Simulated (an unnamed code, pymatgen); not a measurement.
# An unknown phase: cell and symmetry from its lines

The list is the powder pattern of one crystalline phase, taken with X-rays of λ = 0.7749 Å. Its formula is K2H4Ru.

The pattern is calculated, not measured: kinematic powder X-ray diffraction, neutral independent atoms without anomalous dispersion, Lorentz-polarisation factor of an unpolarised beam without monochromator (pymatgen; no thermal factor). Listed are lines of intensity 2 or more between 0° and 35°.

| 2θ (°) | I |
| --- | --- |
| 9.404 | 100.0 |
| 14.578 | 50.3 |
| 15.775 | 87.0 |
| 17.376 | 40.5 |
| 19.366 | 16.1 |
| 20.672 | 21.0 |
| 22.754 | 9.3 |
| 23.975 | 6.8 |
| 24.324 | 16.2 |
| 26.110 | 40.0 |
| 27.129 | 12.5 |
| 28.172 | 15.5 |
| 28.474 | 4.9 |
| 29.398 | 7.0 |
| 30.931 | 8.1 |
| 31.002 | 4.0 |
| 31.860 | 10.9 |
| 32.130 | 7.3 |
| 32.961 | 9.5 |
| 33.533 | 9.2 |
| 34.416 | 5.6 |

**Task.** Index the lines, give the cell and say what the absences tell of the space group.

The lines index on tetragonal axes, where 1/d² = (h² + k²)/a² + l²/c². Least squares over the listed lines gives 1/a² = 0.026806 and 1/c² = 0.017960 Å⁻².

```
2θ (°)  1/d² obs  hkl  1/d² calc
 9.404   0.04476  101    0.04477
14.578   0.10723  200    0.10722
15.775   0.12545  112    0.12545
17.376   0.15200  211    0.15199
19.366   0.18845  103    0.18845
20.672   0.21444  220    0.21445
22.754   0.25922  301    0.25921
23.975   0.28737  004    0.28736
24.324   0.29567  213    0.29567
26.110   0.33990  312    0.33990
27.129   0.36644  321    0.36644
28.172   0.39458  204    0.39458
28.474   0.40291  303    0.40289
29.398   0.42889  400    0.42890
30.931   0.47367  411    0.47366
31.002   0.47580  105    0.47580
31.860   0.50181  224    0.50181
32.130   0.51012  323    0.51012
32.961   0.53611  420    0.53612
33.533   0.55434  332    0.55435
34.416   0.58302  215    0.58303
```

Cell: a = 6.1078 Å, c = 7.4619 Å; volume 278.4 Å³.

All indices obey h+k+l=2n, so the lattice is body-centred (I). The space group sets no further condition on zones or rows. Absences alone leave I4, I-4, I4/m, I422, I4mm, I-4m2, I-42m and I4/mmm; intensities must choose among them. The listed lines don't settle it: they also obey conditions that the true group lacks (for one, hk0: k=2n; hhl: 2h+l=4n), since the lines that break them are weak, overlapped or out of range. Groups such as I4_1/amd, I4_1md, I-42d, I4_1/a, I4_1 and I4_122, each with conditions of its own, can't be excluded from this list.

In the model, 2 formula units of K2H4Ru fill the cell, 19.9 Å³ a site, density 2.19 g/cm³.

The structure behind the pattern is K2H4Ru in I4/mmm (no. 139):

```
site  atom       x       y    z
  2a    Ru       0       0    0
  4d     K       0     1/2  1/4
  8h     H  0.2993  0.2993  1/2
```

The structure is made up (other elements in a known structure type) and was relaxed with DFT (PBE) in that symmetry; it need not be stable.

Wall times of the underlying runs (K2H4Ru), all on 4 threads of Arm Neoverse V2, shared host:

| program | run | level | atoms | k-mesh | cutoff | wall time |
| --- | --- | --- | --- | --- | --- | --- |
| pymatgen | X-ray powder pattern | – | – | – | – | 1 s |
| unnamed code | cell relaxation | PBE | 7 | 7×7×7 | 420 eV | 12 s |

[Logs are printed without paths, hosts, clocks, repeated set-up lines and the standing remarks that a program may print on its own settings, such as how far it seeks lower states.]

[A formula made up here can match a known compound.]
